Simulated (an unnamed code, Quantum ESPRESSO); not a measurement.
# GeF2 (invented, fluorite type): band edges in two programs

How far can the band-edge numbers of GeF2 (invented, fluorite type) be trusted? Compute them twice, with different programs.

Calculated with Quantum ESPRESSO 7.5 and the unnamed code; DFT LDA, scalar-relativistic, plane waves, GBRV ultrasoft pseudopotentials, in the first sound run; inputs show where later runs differ.

### 1. Starting point

The structure is cubic, space group Fm-3m (No. 225). Conventional cell: a = 5.365 Å, b = 5.365 Å, c = 5.365 Å, α = 90.00°, β = 90.00°, γ = 90.00°. Nearest to Ge lie 8 F at 2.32 Å. F has 4 Ge at 2.32 Å nearest. Farther neighbours and most contacts between anions are not listed.

### 2. Ground state, Quantum ESPRESSO

The self-consistent density of the unstrained cell, on which its band runs build.

The input, scf.in:

```
&CONTROL
  calculation = 'scf'
  prefix      = 'x'
  outdir      = './tmp'
  pseudo_dir  = './pseudo'
  tprnfor     = .true.
  tstress     = .true.
/
&SYSTEM
  ibrav       = 0
  nat         = 3
  ntyp        = 2
  ecutwfc     = 45.0
  ecutrho     = 270.0
  occupations = 'fixed'
  nbnd        = 16
/
&ELECTRONS
  conv_thr         = 1.0d-12
  mixing_beta      = 0.7
  electron_maxstep = 100
/
ATOMIC_SPECIES
 Ge     72.6300  Ge.upf
 F      18.9984  F.upf
CELL_PARAMETERS angstrom
     0.000000000    2.682454657    2.682454657
     2.682454657    0.000000000    2.682454657
     2.682454657    2.682454657    0.000000000
ATOMIC_POSITIONS crystal
 Ge     0.000000000   0.000000000   0.000000000
 F      0.250000000   0.250000000   0.250000000
 F      0.750000000   0.750000000   0.750000000
K_POINTS automatic
 8 8 8 0 0 0
```

Command:

```sh
$ OMP_NUM_THREADS=1 mpirun -n 4 pw.x -nk 4 -in scf.in > scf.out
```

What it wrote:

```text
Program PWSCF v.7.5

     This program is part of the open-source Quantum ESPRESSO suite
     for quantum simulation of materials; please cite
         "P. Giannozzi et al., J. Phys.:Condens. Matter 21 395502 (2009);
         "P. Giannozzi et al., J. Phys.:Condens. Matter 29 465901 (2017);
         "P. Giannozzi et al., J. Chem. Phys. 152 154105 (2020);
     in publications or presentations arising from this work. More details at

     Message from routine setup:
     using ibrav=0 with symmetry is DISCOURAGED, use correct ibrav instead

     G-vector sticks info
     --------------------
     sticks:   dense  smooth     PW     G-vecs:    dense   smooth      PW
     Sum         955     649    199                19579    10777    1837

     Using Slab Decomposition

     bravais-lattice index     =            0
     lattice parameter (alat)  =       7.1688  a.u.
     unit-cell volume          =     260.5096 (a.u.)^3
     number of atoms/cell      =            3
     number of atomic types    =            2
     number of electrons       =        28.00
     number of Kohn-Sham states=           16
     kinetic-energy cutoff     =      45.0000  Ry
     charge density cutoff     =     270.0000  Ry
     scf convergence threshold =      1.0E-12
     mixing beta               =       0.7000
     number of iterations used =            8  plain     mixing
     Exchange-correlation=  SLA  PZ   NOGX NOGC
                           (   1   1   0   0   0   0   0)

     celldm(1)=   7.168797  celldm(2)=   0.000000  celldm(3)=   0.000000
     celldm(4)=   0.000000  celldm(5)=   0.000000  celldm(6)=   0.000000

     crystal axes: (cart. coord. in units of alat)
               a(1) = (   0.000000   0.707107   0.707107 )
               a(2) = (   0.707107   0.000000   0.707107 )
               a(3) = (   0.707107   0.707107   0.000000 )

     reciprocal axes: (cart. coord. in units 2 pi/alat)
               b(1) = ( -0.707107  0.707107  0.707107 )
               b(2) = (  0.707107 -0.707107  0.707107 )
               b(3) = (  0.707107  0.707107 -0.707107 )

     PseudoPot. # 1 for Ge read from file:
     ./pseudo/Ge.upf
     Pseudo is Ultrasoft + core correction, Zval = 14.0
     Using radial grid of  873 points,  6 beta functions with:
                l(1) =   0
                l(2) =   0
                l(3) =   1
                l(4) =   1
                l(5) =   2
                l(6) =   2
     Q(r) pseudized with  8 coefficients,  rinner =    1.400   1.400   1.400
                                                       1.400   1.400

     PseudoPot. # 2 for F  read from file:
     ./pseudo/F.upf
     Pseudo is Ultrasoft, Zval =  7.0
     Using radial grid of  799 points,  4 beta functions with:
                l(1) =   0
                l(2) =   0
                l(3) =   1
                l(4) =   1
     Q(r) pseudized with  8 coefficients,  rinner =    0.950   0.950   0.950

     atomic species   valence    mass     pseudopotential
     Ge               14.00    72.63000     Ge( 1.00)
     F                 7.00    18.99840     F ( 1.00)

     48 Sym. Ops., with inversion, found

   Cartesian axes

     site n.     atom                  positions (alat units)
         1        Ge     tau(   1) = (   0.0000000   0.0000000   0.0000000  )
         2        F      tau(   2) = (   0.3535534   0.3535534   0.3535534  )
         3        F      tau(   3) = (   1.0606602   1.0606602   1.0606602  )

     number of k points=    29
                       cart. coord. in units 2pi/alat
        k(    1) = (   0.0000000   0.0000000   0.0000000), wk =   0.0039062
        k(    2) = (   0.0883883   0.0883883  -0.0883883), wk =   0.0312500
        k(    3) = (   0.1767767   0.1767767  -0.1767767), wk =   0.0312500
        k(    4) = (   0.2651650   0.2651650  -0.2651650), wk =   0.0312500
        k(    5) = (  -0.3535534  -0.3535534   0.3535534), wk =   0.0156250
        k(    6) = (   0.1767767   0.0000000   0.0000000), wk =   0.0234375
        k(    7) = (   0.2651650   0.0883883  -0.0883883), wk =   0.0937500
        k(    8) = (   0.3535534   0.1767767  -0.1767767), wk =   0.0937500
        k(    9) = (  -0.2651650  -0.4419417   0.4419417), wk =   0.0937500
        k(   10) = (  -0.1767767  -0.3535534   0.3535534), wk =   0.0937500
        k(   11) = (  -0.0883883  -0.2651650   0.2651650), wk =   0.0937500
        k(   12) = (   0.0000000  -0.1767767   0.1767767), wk =   0.0468750
        k(   13) = (   0.3535534   0.0000000   0.0000000), wk =   0.0234375
        k(   14) = (   0.4419417   0.0883883  -0.0883883), wk =   0.0937500
        k(   15) = (  -0.1767767  -0.5303301   0.5303301), wk =   0.0937500
        k(   16) = (  -0.0883883  -0.4419417   0.4419417), wk =   0.0937500
[...]
k(   22) = (   0.3535534   0.1767767   0.0000000), wk =   0.0937500
        k(   23) = (  -0.2651650  -0.4419417   0.6187184), wk =   0.1875000
        k(   24) = (  -0.1767767  -0.3535534   0.5303301), wk =   0.0937500
        k(   25) = (  -0.1767767  -0.5303301   0.7071068), wk =   0.0937500
        k(   26) = (  -0.0883883  -0.4419417   0.6187184), wk =   0.1875000
        k(   27) = (   0.0000000  -0.3535534   0.5303301), wk =   0.0937500
        k(   28) = (  -0.7071068   0.1767767  -0.0000000), wk =   0.0468750
        k(   29) = (  -0.7071068   0.3535534   0.0000000), wk =   0.0234375

     Dense  grid:    19579 G-vectors     FFT dimensions: (  40,  40,  40)

     Smooth grid:    10777 G-vectors     FFT dimensions: (  32,  32,  32)

     Initial potential from superposition of free atoms

     starting charge      27.9993, renormalised to      28.0000
     Starting wfcs are   17 randomized atomic wfcs

     per-process dynamical memory:    22.3 Mb

     Self-consistent Calculation

     iteration #  1     ecut=    45.00 Ry     beta= 0.70
     Davidson diagonalization with overlap
     ethr =  1.00E-02,  avg # of iterations =  2.0

     total energy              =    -310.12470815 Ry
     estimated scf accuracy    <       0.35786199 Ry

     iteration #  2     ecut=    45.00 Ry     beta= 0.70
     Davidson diagonalization with overlap
     ethr =  1.28E-03,  avg # of iterations =  3.7

     total energy              =    -310.18753776 Ry
     estimated scf accuracy    <       0.57936609 Ry

     iteration #  3     ecut=    45.00 Ry     beta= 0.70
     Davidson diagonalization with overlap
     ethr =  1.28E-03,  avg # of iterations =  2.8

     total energy              =    -310.30259232 Ry
     estimated scf accuracy    <       0.00158282 Ry

     iteration #  4     ecut=    45.00 Ry     beta= 0.70
     Davidson diagonalization with overlap
     ethr =  5.65E-06,  avg # of iterations =  3.1

     total energy              =    -310.30304385 Ry
     estimated scf accuracy    <       0.00030593 Ry

     iteration #  5     ecut=    45.00 Ry     beta= 0.70
     Davidson diagonalization with overlap
     ethr =  1.09E-06,  avg # of iterations =  1.8

     total energy              =    -310.30302618 Ry
     estimated scf accuracy    <       0.00006314 Ry

     iteration #  6     ecut=    45.00 Ry     beta= 0.70
     Davidson diagonalization with overlap
     ethr =  2.25E-07,  avg # of iterations =  2.9

     total energy              =    -310.30304398 Ry
     estimated scf accuracy    <       0.00001799 Ry

     iteration #  7     ecut=    45.00 Ry     beta= 0.70
     Davidson diagonalization with overlap
     ethr =  6.42E-08,  avg # of iterations =  2.0

     total energy              =    -310.30304453 Ry
     estimated scf accuracy    <       0.00000170 Ry

     iteration #  8     ecut=    45.00 Ry     beta= 0.70
     Davidson diagonalization with overlap
     ethr =  6.06E-09,  avg # of iterations =  2.9

     total energy              =    -310.30304507 Ry
     estimated scf accuracy    <       0.00000020 Ry

     iteration #  9     ecut=    45.00 Ry     beta= 0.70
     Davidson diagonalization with overlap
     ethr =  7.09E-10,  avg # of iterations =  2.0

     total energy              =    -310.30304510 Ry
     estimated scf accuracy    <          7.7E-09 Ry

     iteration # 10     ecut=    45.00 Ry     beta= 0.70
     Davidson diagonalization with overlap
     ethr =  2.77E-11,  avg # of iterations =  3.2

     total energy              =    -310.30304510 Ry
     estimated scf accuracy    <          3.5E-11 Ry

     iteration # 11     ecut=    45.00 Ry     beta= 0.70
     Davidson diagonalization with overlap
     ethr =  1.25E-13,  avg # of iterations =  4.0

     total energy              =    -310.30304510 Ry
     estimated scf accuracy    <          2.0E-10 Ry

     iteration # 12     ecut=    45.00 Ry     beta= 0.70
     Davidson diagonalization with overlap
     ethr =  1.25E-13,  avg # of iterations =  3.1

     total energy              =    -310.30304510 Ry
     estimated scf accuracy    <          6.4E-12 Ry

     iteration # 13     ecut=    45.00 Ry     beta= 0.70
     Davidson diagonalization with overlap
     ethr =  1.00E-13,  avg # of iterations =  1.0

     total energy              =    -310.30304510 Ry
     estimated scf accuracy    <          2.3E-12 Ry

     iteration # 14     ecut=    45.00 Ry     beta= 0.70
     Davidson diagonalization with overlap
     ethr =  1.00E-13,  avg # of iterations =  1.0

     End of self-consistent calculation

          k = 0.0000 0.0000 0.0000 (  1363 PWs)   bands (ev):

   -18.0603 -18.0603 -18.0603 -18.0462 -18.0462 -17.1517 -15.8031   0.7206
     1.0925   1.0925   1.0925   2.2588   2.2588   2.2588  10.6544  10.6544

          k = 0.0884 0.0884-0.0884 (  1333 PWs)   bands (ev):

   -18.0742 -18.0590 -18.0590 -18.0461 -18.0461 -17.0896 -15.8250   0.0248
     1.0214   1.0872   1.0872   2.1848   2.1848   3.0610  10.3779  10.8307

          k = 0.1768 0.1768-0.1768 (  1332 PWs)   bands (ev):

   -18.1123 -18.0569 -18.0569 -18.0454 -18.0454 -16.9075 -15.9063  -0.9163
     0.8984   1.0891   1.0891   1.9953   1.9953   4.1906  10.0525  11.2701

          k = 0.2652 0.2652-0.2652 (  1329 PWs)   bands (ev):

   -18.1539 -18.0559 -18.0559 -18.0435 -18.0435 -16.6384 -16.0712  -1.5619
     0.7638   1.1237   1.1237   1.7782   1.7782   5.0042  10.0443  11.7327

          k =-0.3536-0.3536 0.3536 (  1350 PWs)   bands (ev):

   -18.1718 -18.0559 -18.0559 -18.0424 -18.0424 -16.3986 -16.2674  -1.7889
     0.7044   1.1573   1.1573   1.6703   1.6703   5.2943  10.1162  11.9321

          k = 0.1768 0.0000 0.0000 (  1323 PWs)   bands (ev):

   -18.0795 -18.0579 -18.0579 -18.0470 -18.0454 -17.0724 -15.8285  -0.1670
     0.8639   0.8639   1.3430   2.3553   2.3553   3.0158  10.1084  10.9814

          k = 0.2652 0.0884-0.0884 (  1334 PWs)   bands (ev):

   -18.1055 -18.0595 -18.0555 -18.0475 -18.0445 -16.9381 -15.8800  -0.9518
     0.6907   0.7031   1.5619   2.1514   2.3548   3.9159   9.7941  11.2968

          k = 0.3536 0.1768-0.1768 (  1327 PWs)   bands (ev):

   -18.1399 -18.0647 -18.0541 -18.0470 -18.0430 -16.7044 -16.0059  -1.6319
     0.5278   0.6654   1.6327   1.9208   2.2194   4.7955   9.8907  11.5741

          k =-0.2652-0.4419 0.4419 (  1329 PWs)   bands (ev):

[...]
k =-0.1768-0.3536 0.3536 (  1326 PWs)   bands (ev):

[...]
k =-0.0884-0.2652 0.2652 (  1338 PWs)   bands (ev):

[...]
k = 0.0000-0.1768 0.1768 (  1349 PWs)   bands (ev):

[...]
k = 0.3536 0.0000 0.0000 (  1331 PWs)   bands (ev):

[...]
k = 0.4419 0.0884-0.0884 (  1317 PWs)   bands (ev):

[...]
k =-0.1768-0.5303 0.5303 (  1318 PWs)   bands (ev):

[...]
k =-0.0884-0.4419 0.4419 (  1326 PWs)   bands (ev):

[...]
k = 0.0000-0.3536 0.3536 (  1320 PWs)   bands (ev):

[...]
k = 0.5303-0.0000 0.0000 (  1323 PWs)   bands (ev):

[...]
k =-0.0884-0.6187 0.6187 (  1324 PWs)   bands (ev):

[...]
k = 0.0000-0.5303 0.5303 (  1334 PWs)   bands (ev):

[...]
k =-0.7071 0.0000 0.0000 (  1338 PWs)   bands (ev):

[...]
k = 0.3536 0.1768 0.0000 (  1330 PWs)   bands (ev):

[...]
k =-0.2652-0.4419 0.6187 (  1328 PWs)   bands (ev):

[...]
k =-0.1768-0.3536 0.5303 (  1324 PWs)   bands (ev):

[...]
k =-0.1768-0.5303 0.7071 (  1330 PWs)   bands (ev):

[...]
k =-0.0884-0.4419 0.6187 (  1318 PWs)   bands (ev):

   -18.1532 -18.1003 -18.0493 -18.0463 -18.0433 -16.3855 -16.1602  -2.5788
    -0.3273   0.5969   1.6501   2.7076   2.8130   5.2191  10.2184  11.4583

          k = 0.0000-0.3536 0.5303 (  1330 PWs)   bands (ev):

   -18.1285 -18.1224 -18.0484 -18.0473 -18.0446 -16.3543 -16.2099  -2.4535
    -0.2541   0.9848   1.1831   2.5027   2.8291   5.2424  10.6604  11.0478

          k =-0.7071 0.1768-0.0000 (  1318 PWs)   bands (ev):

   -18.1784 -18.0726 -18.0508 -18.0443 -18.0424 -16.4779 -16.0502  -2.7442
    -0.3238   0.2037   2.2161   2.8000   2.9498   5.0964   9.5748  12.0824

          k =-0.7071 0.3536 0.0000 (  1316 PWs)   bands (ev):

   -18.1306 -18.1306 -18.0493 -18.0443 -18.0439 -16.2627 -16.2627  -2.6636
    -0.5072   1.1178   1.1178   2.8639   2.8845   5.2692  10.8373  10.8373

     highest occupied, lowest unoccupied level (ev):     5.2943    8.9620

!    total energy              =    -310.30304510 Ry
     estimated scf accuracy    <          5.2E-13 Ry

     The total energy is the sum of the following terms:
     one-electron contribution =    -164.88531552 Ry
     hartree contribution      =     104.54225558 Ry
     xc contribution           =     -75.46149902 Ry
     ewald contribution        =    -174.49848614 Ry

     convergence has been achieved in  14 iterations

     Forces acting on atoms (cartesian axes, Ry/au):

     atom    1 type  1   force =     0.00000000   -0.00000000    0.00000000
     atom    2 type  2   force =     0.00000000    0.00000000    0.00000000
     atom    3 type  2   force =     0.00000000   -0.00000000   -0.00000000

     Total force =     0.000000     Total SCF correction =     0.000000

     Computing stress (Cartesian axis) and pressure

          total   stress  (Ry/bohr**3)                   (kbar)     P=        7.99
   0.00005433   0.00000000   0.00000000            7.99        0.00        0.00
   0.00000000   0.00005433  -0.00000000            0.00        7.99       -0.00
  -0.00000000   0.00000000   0.00005433           -0.00        0.00        7.99

     Writing all to output data dir ./tmp/x.save/ :
     XML data file, charge density, pseudopotentials, collected wavefunctions

   JOB DONE.
```

Wall time 3.9 s (4 MPI ranks of Arm Neoverse V2, shared host); peak memory 0.07 GiB.

This step gave:

* free energy: -4221.8880 eV
* energy per atom: -1407.2960 eV
* volume per atom: 12.87 Å³
* pressure: 0.799 GPa
* gap on the ground-state mesh: 3.668 eV

At this level the gap is 3.67 eV on the k-mesh of the self-consistent run, which can miss the band edges.

(Part 1 of 4 ends here.)

[Launcher and loader lines and one remark on files are left out of these logs.]

[Logs are printed without paths, hosts, clocks, repeated set-up lines and the standing remarks that a program may print on its own settings, such as how far it seeks lower states.]

[Hosts, paths, dates, database ids (printed as entryN), source tags and the programs' standing remarks are cut or masked in the printed files.]
